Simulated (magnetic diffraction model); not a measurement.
**CeCo8Bi2B4Ru3 below its ordering temperature**

Space group P6/mmm (no. 191), a = 5.0760 Å, c = 10.0760 Å.

| site | atom | x | y | z |
| --- | --- | --- | --- | --- |
| 2e | Bi | 0 | 0 | 0.6691 |
| 1a | Ce | 0 | 0 | 0 |
| 3g | Ru | 0 | 1/2 | 1/2 |
| 2c | Co | 2/3 | 1/3 | 0 |
| 6i | Co | 1/2 | 0 | 0.8053 |
| 4h | B | 2/3 | 1/3 | 0.6524 |

This is a made-up structure (elements placed in a structure type, unrelaxed), so the numbers test the method and describe no known phase.

Only Ce is taken to order (form factors of Ce3+); orders and moment sizes are assumed, and not adapted to the symmetry. Radiation: neutrons of λ = 2.0775 Å (absorption by B left out), 3° to 80°; isotropic B of 0.1 Å² (Bi), 0.12 Å² (Ce), 0.12 Å² (Ru), 0.17 Å² (Co) and 0.28 Å² (B). The intensities are simulated: I ∝ L Σ (|F_N|² + |F_M⊥|²) for unpolarised neutrons, with F_M = 2.695 fm/μB × Σ f(s) S exp(2πi Q·r) exp(−B s²) at Q = H ± k (one set where k and −k are equivalent), only the part normal to Q counting and L = 1/(sin²θ cos θ). For a modulated order the moment at position r is S exp(−2πi k·r) + c.c., with S = m/2 for a sine wave of amplitude m and S = m(u + iv)/2 for moments turning in a plane, u and v being orthogonal unit vectors in it; the phase factor of the sum at Q = H + k is then exp(2πi H·r). Form factors are spin-only for 3d ions and dipole or tabulated for f ions, scattering lengths are Sears's of 1992, and absorption is left out. A label names one of the reflections at its angle. The strongest nuclear line in the range is 100, and lines under 0.2 are left out.

Above the ordering temperature:

```tsv
2θ (°)	index	I
11.83	(0 0 1)	75.3
23.80	(0 0 2)	0.3
27.34	(1 0 0)	0.6
29.88	(1 0 1)	3.1
36.03	(0 0 3)	2.1
36.55	(1 0 2)	2.8
45.81	(1 0 3)	20.2
48.32	(1 1 0)	28.1
48.71	(0 0 4)	0.7
49.93	(1 1 1)	1.1
54.55	(1 1 2)	3.2
56.41	(2 0 0)	34.0
56.75	(1 0 4)	0.9
57.86	(2 0 1)	8.2
61.73	(1 1 3)	100.0
62.06	(0 0 5)	0.3
62.08	(2 0 2)	1.2
68.78	(2 0 3)	15.2
69.09	(1 0 5)	0.5
71.04	(1 1 4)	11.5
76.42	(0 0 6)	19.5
77.69	(2 0 4)	15.1
```
(The table stops after 22 lines; 1 more lie at higher angle.)

Below it (cell unchanged):

```tsv
2θ (°)	I
11.83	75.3
16.77	1.6
23.80	0.3
23.80	1.1
27.34	0.6
29.88	3.1
32.24	0.4
33.91	0.6
36.03	2.1
36.55	2.8
36.56	0.3
42.77	0.4
44.09	0.3
45.38	0.3
45.81	20.2
46.24	0.4
48.32	28.1
48.71	0.7
49.93	1.1
52.66	0.3
54.55	3.2
56.41	34.0
56.75	0.9
57.86	8.2
61.38	0.3
61.73	100.0
62.06	0.3
62.08	1.2
68.78	15.2
69.09	0.5
71.04	11.5
76.42	19.5
77.69	15.1
78.64	1.2
```

**Question.** Find the propagation vector, then choose among these models:
A. a sine wave with moments along [001] (amplitudes given), 1.6 μB on Ce
B. moments turning in the plane of [001] and [100], 1.6 μB on Ce
C. a sine wave with moments along [100] (amplitudes given), 1.6 μB on Ce
D. moments turning in the plane of [100] and [010], 1.6 μB on Ce

The new lines index as (1/3 1/3 1/2) at 16.77°, (1/3 1/3 3/2) at 23.80°, (2/3 2/3 1/2) at 32.24° and (1/3 1/3 5/2) at 33.91°, that is as H ± k with k = (1/3 1/3 1/2). Satellites come in pairs about each point of the reciprocal lattice.

Magnetic intensity, observed (below minus above) and for each model:

| 2θ (°) | index | observed | A | B | C | D |
| --- | --- | --- | --- | --- | --- | --- |
| 16.77 | (1/3 1/3 1/2) | 1.6 | 1.2 | 2.0 | 0.8 | 1.6 |
| 23.80 | (1/3 1/3 3/2) | 1.1 | 0.3 | 0.8 | 0.5 | 1.1 |
| 32.24 | (2/3 2/3 1/2) | 0.4 | 0.3 | 0.5 | <0.2 | 0.4 |
| 33.91 | (1/3 1/3 5/2) | 0.6 | <0.2 | 0.4 | 0.3 | 0.6 |
| 42.77 | (4/3 1/3 1/2) | 0.4 | 0.4 | 0.6 | 0.2 | 0.4 |

Model D matches.

The structure used: k = (1/3 1/3 1/2), moments turning in the plane of [100] and [010], 1.6 μB on Ce.

[Logs are printed without paths, hosts, clocks, repeated set-up lines and the standing remarks that a program may print on its own settings, such as how far it seeks lower states.]
